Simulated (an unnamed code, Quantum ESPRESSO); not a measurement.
# AlIr in the L11 ordering: electron–phonon coupling with Quantum ESPRESSO

Aim: mode couplings and λ of AlIr in the L11 ordering by double-delta sums in Quantum ESPRESSO. The first relaxation steps of the session are not shown, so no cell shown is the starting entry, unless a step says so.

Program: the unnamed code and Quantum ESPRESSO 7.5. Level of theory: DFT LDA, scalar-relativistic, plane waves, PAW, in the first sound run; inputs show where later runs differ. Results are calculated unless marked as measured.

Most raw output is cut from this account.

The structure was built from a prototype and need not be the compound's stable phase.

## 1. The cell after earlier relaxation steps

It takes space group R-3m (No. 166, trigonal). The conventional cell has a = 2.804 Å, b = 2.804 Å, c = 12.046 Å, α = 90.00°, β = 90.00°, γ = 120.00°. Al has 6 Ir at 2.58 Å and 6 Al at 2.80 Å nearest. Nearest to Ir lie 6 Al at 2.58 Å and 6 Ir at 2.80 Å. Farther neighbours are not listed.

## 2. Relaxing tightly for phonons

Residual forces and stress shift phonon frequencies, so the cell is relaxed again, with tight thresholds and the mesh and smearing of this input. Earlier relaxation steps are not shown.

The input, input.yaml:

```yaml
crystal:
  lattice:
    - [3.6401900658, 1.6572235513, 1.6572235513]
    - [1.6572235513, 3.6401900658, 1.6572235513]
    - [1.6572235513, 1.6572235513, 3.6401900658]
  atoms:
    - { symbol: Al, position: [0.0, 0.0, 0.0] }
    - { symbol: Ir, position: [0.5, 0.5, 0.5] }
kpoints:
  mp_grid: { grid: [12, 12, 12] }
hamiltonian:
  xc: lda
scf:
  occupations: { method: methfessel_paxton, width: 0.2 }
output:
  forces: true
  stress: true
  eigenvalues: true
relax:
  adjacent_minimum: "off"
  f_tol: 0.001
  max_steps: 60
  cell: { stress_tol: 0.01 }
```

On the command line:

```sh
> dft run input.yaml --threads 4 --pin off --max-ram 8192MiB --backend cpu --events-out ev --progress --plain --runs-dir out
```

It took 3.4 s on 4 threads of Arm Neoverse V2, shared host; peak memory 0.37 GiB.

Little changed from the start: no atom moved by 0.005 Å and no cell edge by 0.1 %.

Numbers from this step:

```
pressure          : -5.86e-4 GPa
volume per atom   : 13.67 Å³
metallic on mesh  : yes
gap on the k-mesh : 0 eV
```

The largest force is now zero by symmetry and the largest stress component 5.9e-4 GPa.

## 3. Second program, ground state

ph.x needs a tightly converged ground state on the same k mesh; the cell is that of the step before.

This step: DFT LDA, scalar-relativistic, plane waves, GBRV ultrasoft pseudopotentials (Quantum ESPRESSO 7.5).

The input, pw.in:

```
 &control
    calculation='scf',
    prefix='x',
    outdir='./tmp',
    pseudo_dir='./pseudo',
    tprnfor=.true.,
    tstress=.true.,
 /
 &system
    ibrav=0,
    nat=2,
    ntyp=2,
    ecutwfc=45.0,
    ecutrho=360.0,
    occupations='smearing',
    smearing='mp',
    degauss=0.01469973,
    nbnd=18,
 /
 &electrons
    conv_thr=1.0d-11,
    mixing_beta=0.5,
 /
ATOMIC_SPECIES
 Al     26.9815  Al.upf
 Ir    192.2170  Ir.upf
CELL_PARAMETERS angstrom
     3.640252157    1.657472084    1.657472084
     1.657472084    3.640252157    1.657472084
     1.657472084    1.657472084    3.640252157
ATOMIC_POSITIONS crystal
 Al     0.000000000   0.000000000   0.000000000
 Ir     0.500000000   0.500000000   0.500000000
K_POINTS automatic
 8 8 8 0 0 0
```

On the command line:

```sh
> OMP_NUM_THREADS=1 mpirun -n 4 pw.x -nk 4 -in pw.in > pw.x.log
```

Numbers from this step:

```yaml
pressure: 0.689 GPa
```

With these potentials, mesh and smearing the cell is at 0.69 GPa.

## 4. Phonons and couplings with ph.x: Methfessel–Paxton smearing of 0.2 eV

ph.x gives each mode's frequency and linewidth; λ of a mode follows from Gaussian double-delta sums over the k mesh, here at four widths.

The input, ph.in:

```
phonons and couplings
 &inputph
    prefix='x',
    outdir='./tmp',
    tr2_ph=1.0d-15,
    fildyn='x.dyn',
    fildvscf='dvscf',
    ldisp=.true.,
    nq1=2,
    nq2=2,
    nq3=2,
    electron_phonon='simple',
    el_ph_ngauss=0,
    el_ph_sigma=0.00734986,
    el_ph_nsigma=4,
    alpha_mix(1)=0.5,
    amass(1)=26.9815,
    amass(2)=192.217,
 /
```

On the command line:

```sh
> OMP_NUM_THREADS=1 mpirun -n 4 ph.x -nk 4 -in ph.in > ph.x.log
```

Numbers from this step:

```
highest frequency, solved or plainly interpolated : 369.9 cm⁻¹
omega log against width                           : 8.453, 9.65, 10.13, 10.39 meV, at widths 0.1 to 0.4 eV
```

As ph.x prints them, no sum rule imposed; at the zone centre the sum is no linewidth. Double-delta sums:

| q1 | q2 | q3 | star | mode | omega (meV) | lambda_q, sigma 0.1 eV | lambda_q, sigma 0.2 eV | lambda_q, sigma 0.3 eV | lambda_q, sigma 0.4 eV | half width at sigma 0.2 (meV) |
| --- | --- | --- | --- | --- | --- | --- | --- | --- | --- | --- |
| 0 | 0 | 0 | 1 | 1 | -0.8488 | 0 | 0 | 0 | 0 | 0 |
| 0 | 0 | 0 | 1 | 2 | -0.8488 | 0 | 0 | 0 | 0 | 0 |
| 0 | 0 | 0 | 1 | 3 | -0.7213 | 0 | 0 | 0 | 0 | 0 |
| 0 | 0 | 0 | 1 | 4 | 23.42 | 0 | 1.00e-4 | 3.00e-4 | 7.00e-4 | 8.27e-5 |
| 0 | 0 | 0 | 1 | 5 | 23.42 | 0 | 1.00e-4 | 3.00e-4 | 7.00e-4 | 8.27e-5 |
| 0 | 0 | 0 | 1 | 6 | 44.24 | 0 | 0 | 3.00e-4 | 0.0011 | 4.14e-5 |
| 0 | 0 | -0.5 | 3 | 1 | 12.61 | 0.0893 | 0.0891 | 0.0824 | 0.0791 | 0.03375 |
| 0 | 0 | -0.5 | 3 | 2 | 13.77 | 0.1435 | 0.0621 | 0.0588 | 0.0632 | 0.02804 |
| 0 | 0 | -0.5 | 3 | 3 | 18.49 | 0.4352 | 0.386 | 0.3283 | 0.275 | 0.3146 |
| 0 | 0 | -0.5 | 3 | 4 | 31.32 | 0.0312 | 0.015 | 0.0132 | 0.0122 | 0.03507 |
| 0 | 0 | -0.5 | 3 | 5 | 42.74 | 0.3114 | 0.1208 | 0.093 | 0.0882 | 0.526 |
| 0 | 0 | -0.5 | 3 | 6 | 44.65 | 0.0204 | 0.009 | 0.0084 | 0.0087 | 0.04256 |
| 0 | -0.5 | -0.5 | 3 | 1 | 9.218 | 1.683 | 1.018 | 0.7846 | 0.6484 | 0.2061 |
| 0 | -0.5 | -0.5 | 3 | 2 | 13.03 | 0.4085 | 0.137 | 0.0908 | 0.0738 | 0.05546 |
| 0 | -0.5 | -0.5 | 3 | 3 | 13.77 | 0.515 | 0.3955 | 0.3101 | 0.2525 | 0.1787 |
| 0 | -0.5 | -0.5 | 3 | 4 | 29.32 | 0.0134 | 0.0106 | 0.0128 | 0.0136 | 0.02179 |
| 0 | -0.5 | -0.5 | 3 | 5 | 41.07 | 0.0083 | 0.0133 | 0.014 | 0.0133 | 0.0536 |
| 0 | -0.5 | -0.5 | 3 | 6 | 44.68 | 0.0013 | 0.0024 | 0.0032 | 0.0037 | 0.01137 |
| -0.5 | -0.5 | -0.5 | 1 | 1 | 4.843 | 4.71 | 1.65 | 1.093 | 0.8637 | 0.09218 |
| -0.5 | -0.5 | -0.5 | 1 | 2 | 4.843 | 4.71 | 1.65 | 1.093 | 0.8637 | 0.09218 |
| -0.5 | -0.5 | -0.5 | 1 | 3 | 16.99 | 0.1625 | 0.0642 | 0.0531 | 0.048 | 0.04417 |
| -0.5 | -0.5 | -0.5 | 1 | 4 | 24.27 | 0.0213 | 0.0151 | 0.0129 | 0.0114 | 0.02113 |
| -0.5 | -0.5 | -0.5 | 1 | 5 | 24.27 | 0.0213 | 0.0151 | 0.0129 | 0.0114 | 0.02113 |
| -0.5 | -0.5 | -0.5 | 1 | 6 | 45.87 | 0.1143 | 0.1131 | 0.0891 | 0.0715 | 0.5672 |

Mean over the q mesh without its centre; few wavevectors enter, so none of the widths can be taken as converged. Coupling constant λ, lambda against Gaussian width:

| Gaussian width (eV) | coupling constant λ, lambda |
| --- | --- |
| 0.100 | 2.96 |
| 0.200 | 1.47 |
| 0.300 | 1.11 |
| 0.400 | 0.923 |

λ runs from 2.96 at 0.1 eV to 0.923 at 0.4 eV.

## 5. Second program, ground state

Edit pw.in of step 3 so:

```diff
@@ -12,4 +12,4 @@
     ntyp=2,
-    ecutwfc=45.0,
-    ecutrho=360.0,
+    ecutwfc=30.0,
+    ecutrho=240.0,
     occupations='smearing',
```

On the command line:

```sh
> OMP_NUM_THREADS=1 mpirun -n 4 pw.x -nk 4 -in pw.in > pw.x.log
```

Hardware: 4 MPI ranks.

This step gave:

| Item | Value |
| --- | --- |
| pressure | 0.233 GPa |

With these potentials, mesh and smearing the cell is at 0.23 GPa.

## 6. Phonons and couplings with ph.x: Methfessel–Paxton smearing of 0.2 eV (run 2)

ph.in is that of step 4.

On the command line:

```sh
> OMP_NUM_THREADS=1 mpirun -n 4 ph.x -nk 4 -in ph.in > ph.x.log
```

Numbers from this step:

| Property | Result |
| --- | --- |
| highest frequency, solved or plainly interpolated | 369.8 cm⁻¹ |
| omega log against width | 8.417, 9.63, 10.11, 10.38 meV, at widths 0.1 to 0.4 eV |

As ph.x prints them, no sum rule imposed; at the zone centre the sum is no linewidth. Double-delta sums:

| q1 | q2 | q3 | star | mode | omega (meV) | lambda_q, sigma 0.1 eV | lambda_q, sigma 0.2 eV | lambda_q, sigma 0.3 eV | lambda_q, sigma 0.4 eV | half width at sigma 0.2 (meV) |
| --- | --- | --- | --- | --- | --- | --- | --- | --- | --- | --- |
| 0 | 0 | 0 | 1 | 1 | -0.8526 | 0 | 0 | 0 | 0 | 0 |
| 0 | 0 | 0 | 1 | 2 | -0.8526 | 0 | 0 | 0 | 0 | 0 |
| 0 | 0 | 0 | 1 | 3 | -0.4126 | 0 | 0 | 0 | 0 | 0 |
| 0 | 0 | 0 | 1 | 4 | 23.41 | 0 | 1.00e-4 | 3.00e-4 | 7.00e-4 | 8.27e-5 |
| 0 | 0 | 0 | 1 | 5 | 23.41 | 0 | 1.00e-4 | 3.00e-4 | 7.00e-4 | 8.27e-5 |
| 0 | 0 | 0 | 1 | 6 | 44.21 | 0 | 0 | 3.00e-4 | 0.0011 | 4.14e-5 |
| 0 | 0 | -0.5 | 3 | 1 | 12.61 | 0.0926 | 0.0899 | 0.0826 | 0.0791 | 0.03408 |
| 0 | 0 | -0.5 | 3 | 2 | 13.77 | 0.1446 | 0.0621 | 0.0587 | 0.0631 | 0.02808 |
| 0 | 0 | -0.5 | 3 | 3 | 18.49 | 0.4332 | 0.3846 | 0.3274 | 0.2745 | 0.3136 |
| 0 | 0 | -0.5 | 3 | 4 | 31.31 | 0.0315 | 0.015 | 0.0132 | 0.0122 | 0.03507 |
| 0 | 0 | -0.5 | 3 | 5 | 42.73 | 0.3131 | 0.1208 | 0.0929 | 0.0879 | 0.5262 |
| 0 | 0 | -0.5 | 3 | 6 | 44.62 | 0.0213 | 0.0092 | 0.0085 | 0.0089 | 0.04367 |
| 0 | -0.5 | -0.5 | 3 | 1 | 9.224 | 1.676 | 1.016 | 0.7842 | 0.6486 | 0.2061 |
| 0 | -0.5 | -0.5 | 3 | 2 | 13.03 | 0.4099 | 0.137 | 0.0907 | 0.0738 | 0.05546 |
| 0 | -0.5 | -0.5 | 3 | 3 | 13.77 | 0.5115 | 0.393 | 0.3082 | 0.251 | 0.1777 |
| 0 | -0.5 | -0.5 | 3 | 4 | 29.32 | 0.0136 | 0.0107 | 0.0128 | 0.0136 | 0.02184 |
| 0 | -0.5 | -0.5 | 3 | 5 | 41.04 | 0.0082 | 0.0133 | 0.014 | 0.0133 | 0.05323 |
| 0 | -0.5 | -0.5 | 3 | 6 | 44.67 | 0.0013 | 0.0024 | 0.0032 | 0.0037 | 0.01133 |
| -0.5 | -0.5 | -0.5 | 1 | 1 | 4.83 | 4.779 | 1.657 | 1.097 | 0.8665 | 0.09223 |
| -0.5 | -0.5 | -0.5 | 1 | 2 | 4.83 | 4.779 | 1.657 | 1.097 | 0.8665 | 0.09223 |
| -0.5 | -0.5 | -0.5 | 1 | 3 | 16.98 | 0.1646 | 0.0645 | 0.0533 | 0.0481 | 0.04438 |
| -0.5 | -0.5 | -0.5 | 1 | 4 | 24.25 | 0.0214 | 0.0151 | 0.0129 | 0.0114 | 0.02113 |
| -0.5 | -0.5 | -0.5 | 1 | 5 | 24.25 | 0.0214 | 0.0151 | 0.0129 | 0.0114 | 0.02113 |
| -0.5 | -0.5 | -0.5 | 1 | 6 | 45.84 | 0.1143 | 0.1129 | 0.0889 | 0.0714 | 0.5658 |

Mean over the q mesh without its centre; few wavevectors enter, so none of the widths can be taken as converged. Coupling constant λ, lambda against Gaussian width:

| Gaussian width (eV) | coupling constant λ, lambda |
| --- | --- |
| 0.100 | 2.98 |
| 0.200 | 1.47 |
| 0.300 | 1.11 |
| 0.400 | 0.923 |

λ runs from 2.98 at 0.1 eV to 0.923 at 0.4 eV.

## 7. Coupling and resistivity: Methfessel–Paxton smearing of 0.2 eV

The cheapest meshes give a first estimate and the cost of a run.

This step: DFT LDA, scalar-relativistic, plane waves, PAW (unnamed code).

The input, input.yaml:

```yaml
crystal:
  lattice:
    - [3.6402521571, 1.6574720838, 1.6574720838]
    - [1.6574720838, 3.6402521571, 1.6574720838]
    - [1.6574720838, 1.6574720838, 3.6402521571]
  atoms:
    - { symbol: Al, position: [0.0, 0.0, 0.0] }
    - { symbol: Ir, position: [0.5, 0.5, 0.5] }
kpoints:
  mp_grid: { grid: [6, 6, 6] }
hamiltonian:
  xc: lda
scf:
  occupations: { method: methfessel_paxton, width: 0.2 }
output:
  eigenvalues: true
phonons:
  method: dfpt
  qmesh: [2, 2, 2]
  temperatures: { t_max: 1000, t_step: 50 }
  qpath:
    path:
      - [[0.0, 0.0, 0.0], [0.5, 0.5, 0.5], [0.80624333, 0.19375667, 0.5]]
      - [[0.5, -0.19375667, 0.19375667], [0.5, 0.0, 0.0], [0.0, 0.0, 0.0], [0.34687833, -0.34687833, 0.0]]
      - [[0.65312167, 0.0, 0.34687833], [0.5, 0.0, 0.5], [0.0, 0.0, 0.0]]
    npoints: 10
  electrical_resistivity:
    mesh: [12, 12, 12]
    temperatures: [20.0, 50.0, 77.0, 100.0, 150.0, 200.0, 300.0, 400.0, 600.0, 800.0]
  electron_occupations: "off"
```

On the command line:

```sh
> dft run input.yaml --threads 4 --pin off --max-ram 8192MiB --backend cpu --events-out ev --progress --plain --runs-dir out
```

It took 44 s on 4 threads; peak memory 0.6 GiB.

Numbers from this step:

| Property | Result |
| --- | --- |
| zero point energy | 0.07506 eV/cell |
| share of imaginary modes in the plain interpolation between solved wavevectors | 0 |
| highest frequency, solved or plainly interpolated | 368.9 cm⁻¹ |
| Debye temperature (second moment) | 422 K |
| resistivity at 300 K | 13.7 μΩ cm, mean of the axes |
| coupling constant λ | 0.5487 |
| density of states at the Fermi level | 0.5037 states/eV a spin and cell |
| log mean phonon energy ħω_log | 15.42 meV |
| transport coupling constant λ_tr | 0.5985, 0.5985, 0.5985 (xx, yy, zz) |
| Drude plasma energy | 7.334, 7.334, 7.334 eV (xx, yy, zz) |
| resistivity times mean free path | 7.661, 7.661, 7.661 × 10⁻¹⁶ Ω m² (xx, yy, zz) |
| second-moment phonon energy ħω₂ | 20.94 meV, from the broadened α²F curve |
| coupling λ by branch | 0.138, 0.149, 0.148, 0.03, 0.0667, 0.0176 (branches by rank of frequency) |

Solved on the 2×2×2 mesh alone; all other wavevectors are interpolated. The phonon branches at the labelled points (cm⁻¹):

| point | branch 1 | branch 2 | branch 3 | branch 4 | branch 5 | branch 6 |
| --- | --- | --- | --- | --- | --- | --- |
| Γ | 0 | 0 | 0 | 191 | 191 | 346 |
| halfway | 34 | 34 | 97 | 194 | 194 | 357 |
| T | 44 | 44 | 134 | 197 | 197 | 369 |
| halfway | 90 | 96 | 118 | 230 | 291 | 346 |
| H2 | 97 | 122 | 146 | 296 | 330 | 333 |
| jump to H0 | 97 | 122 | 146 | 296 | 330 | 333 |
| halfway | 97 | 118 | 165 | 287 | 332 | 343 |
| L | 99 | 111 | 173 | 255 | 344 | 352 |
| halfway | 74 | 83 | 127 | 223 | 277 | 348 |
| Γ | 0 | 0 | 0 | 191 | 191 | 346 |
| halfway | 72 | 97 | 139 | 241 | 294 | 345 |
| S0 | 96 | 123 | 149 | 302 | 325 | 335 |
| jump to S2 | 96 | 123 | 149 | 302 | 325 | 335 |
| halfway | 91 | 121 | 123 | 260 | 326 | 351 |
| F | 87 | 106 | 120 | 238 | 324 | 360 |
| halfway | 69 | 76 | 120 | 218 | 284 | 343 |
| Γ | 0 | 0 | 0 | 191 | 191 | 346 |

The Eliashberg function α²F has structure finer than the step of the table below, so its rows give means over 1 meV, whole bins alone (the curve runs from 0.179 to 45.6 meV). Peaks (meV: height): α²F 12.0: 0.480, 14.8: 0.515, 40.6: 0.415; α²F tr 12.0: 0.551, 14.8: 0.741, 40.6: 0.324.

Eliashberg function α²F against phonon energy; means over each step:

| phonon energy (meV) | α²F | α²F tr |
| --- | --- | --- |
| 1 | 5.5e-5 | 0 |
| 2 | 6.5e-4 | 8.9e-5 |
| 3 | 0.00258 | 4.6e-4 |
| 4 | 0.00648 | 0.00186 |
| 5 | 0.0152 | 0.00762 |
| 6 | 0.0414 | 0.0361 |
| 7 | 0.0534 | 0.0484 |
| 8 | 0.0631 | 0.0568 |
| 9 | 0.0853 | 0.0797 |
| 10 | 0.130 | 0.135 |
| 11 | 0.240 | 0.276 |
| 12 | 0.368 | 0.421 |
| 13 | 0.202 | 0.228 |
| 14 | 0.302 | 0.381 |
| 15 | 0.406 | 0.572 |
| 16 | 0.183 | 0.230 |
| 17 | 0.168 | 0.220 |
| 18 | 0.179 | 0.245 |
| 19 | 0.197 | 0.278 |
| 20 | 0.134 | 0.193 |
| 21 | 0.0333 | 0.0485 |
| 22 | 4.5e-4 | 6.5e-4 |
| 23 | 9.6e-6 | 4.8e-6 |
| 24 | 0.00290 | 0.00126 |
| 25 | 0.0150 | 0.00737 |
| 26 | 0.0195 | 0.0116 |
| 27 | 0.0246 | 0.0165 |
| 28 | 0.0320 | 0.0234 |
| 29 | 0.0431 | 0.0331 |
| 30 | 0.0611 | 0.0456 |
| 31 | 0.0708 | 0.0525 |
| 32 | 0.0776 | 0.0562 |
| 33 | 0.0820 | 0.0581 |
| 34 | 0.0881 | 0.0611 |
| 35 | 0.0959 | 0.0650 |
| 36 | 0.0979 | 0.0661 |
| 37 | 0.110 | 0.0749 |
| 38 | 0.0917 | 0.0710 |
| 39 | 0.0932 | 0.0786 |
| 40 | 0.238 | 0.179 |
| 41 | 0.353 | 0.286 |
| 42 | 0.266 | 0.256 |
| 43 | 0.182 | 0.155 |
| 44 | 0.0666 | 0.0517 |
| 45 | 0.0193 | 0.0162 |

The crystal's axes do not lie along x, y and z, so these columns mix them; the principal values at 300 K are 7.99, 16.6 and 16.6 μΩ cm. Resistivity, by row:

| T (K) | ρ_xx (μΩ cm) | ρ_yy | ρ_zz | ρ by Ziman's lowest order, mean | ρ by relaxation times, mean | within 2 % of the coarser mesh |
| --- | --- | --- | --- | --- | --- | --- |
| 20 | 0.01997 | 0.01997 | 0.01997 | 0.04796 | 0.02478 | no |
| 50 | 0.7817 | 0.7817 | 0.7817 | 0.9986 | 0.7471 | no |
| 77 | 2.136 | 2.136 | 2.136 | 2.357 | 1.925 | no |
| 100 | 3.38 | 3.38 | 3.38 | 3.583 | 3.013 | no |
| 150 | 6.072 | 6.072 | 6.072 | 6.259 | 5.414 | no |
| 200 | 8.684 | 8.684 | 8.684 | 8.878 | 7.77 | no |
| 300 | 13.7 | 13.7 | 13.7 | 13.95 | 12.31 | no |
| 400 | 18.56 | 18.56 | 18.56 | 18.88 | 16.7 | no |
| 600 | 28.01 | 28.01 | 28.01 | 28.5 | 25.25 | no |
| 800 | 37.27 | 37.27 | 37.27 | 37.96 | 33.66 | no |

Some points of the scattering mesh along the symmetry lines, up to three branches each (those of largest λ), at most 39 rows; the frequencies are those of the scattering step, which can differ from the solved and plainly interpolated ones; single rows converge slowly. Mode couplings:

| q1 | q2 | q3 | branch | ħω (meV) | λ_q | half width (meV) |
| --- | --- | --- | --- | --- | --- | --- |
| 0.1667 | 0.1667 | 0.1667 | 1 | 3.04 | 0.367 | 0.00539 |
| 0.1667 | 0.1667 | 0.1667 | 2 | 3.04 | 0.367 | 0.00539 |
| 0.1667 | 0.1667 | 0.1667 | 3 | 8.56 | 0.116 | 0.0134 |
| 0.3333 | 0.3333 | 0.3333 | 1 | 4.94 | 0.398 | 0.0154 |
| 0.3333 | 0.3333 | 0.3333 | 2 | 4.94 | 0.398 | 0.0154 |
| 0.3333 | 0.3333 | 0.3333 | 3 | 14.5 | 0.0461 | 0.0154 |
| 0.5 | 0 | 0 | 2 | 13.74 | 0.0775 | 0.0231 |
| 0.5 | 0 | 0 | 3 | 21.41 | 0.116 | 0.0838 |
| 0.5 | 0 | 0 | 5 | 42.59 | 0.0984 | 0.283 |
| 0.3333 | 0 | 0 | 1 | 10.92 | 0.105 | 0.0198 |
| 0.3333 | 0 | 0 | 3 | 18.84 | 0.217 | 0.122 |
| 0.3333 | 0 | 0 | 5 | 38.73 | 0.125 | 0.297 |
| 0.1667 | 0 | 0 | 1 | 6.62 | 0.183 | 0.0127 |
| 0.1667 | 0 | 0 | 2 | 7.56 | 0.129 | 0.0116 |
| 0.1667 | 0 | 0 | 5 | 29.33 | 0.184 | 0.251 |
| 0.3333 | 0 | 0.3333 | 1 | 9.83 | 0.23 | 0.0351 |
| 0.3333 | 0 | 0.3333 | 2 | 11.45 | 0.0555 | 0.0115 |
| 0.3333 | 0 | 0.3333 | 3 | 15.7 | 0.314 | 0.122 |
| 0.1667 | 0 | 0.1667 | 1 | 6.44 | 0.116 | 0.00765 |
| 0.1667 | 0 | 0.1667 | 3 | 12 | 0.208 | 0.0474 |
| 0.1667 | 0 | 0.1667 | 5 | 29.75 | 0.105 | 0.147 |

(Continued in part 2 of 2.)

[Logs are printed without paths, hosts, clocks, repeated set-up lines and the standing remarks that a program may print on its own settings, such as how far it seeks lower states.]

[Hosts, paths, dates, database ids (printed as entryN), source tags and the programs' standing remarks are cut or masked in the printed files.]
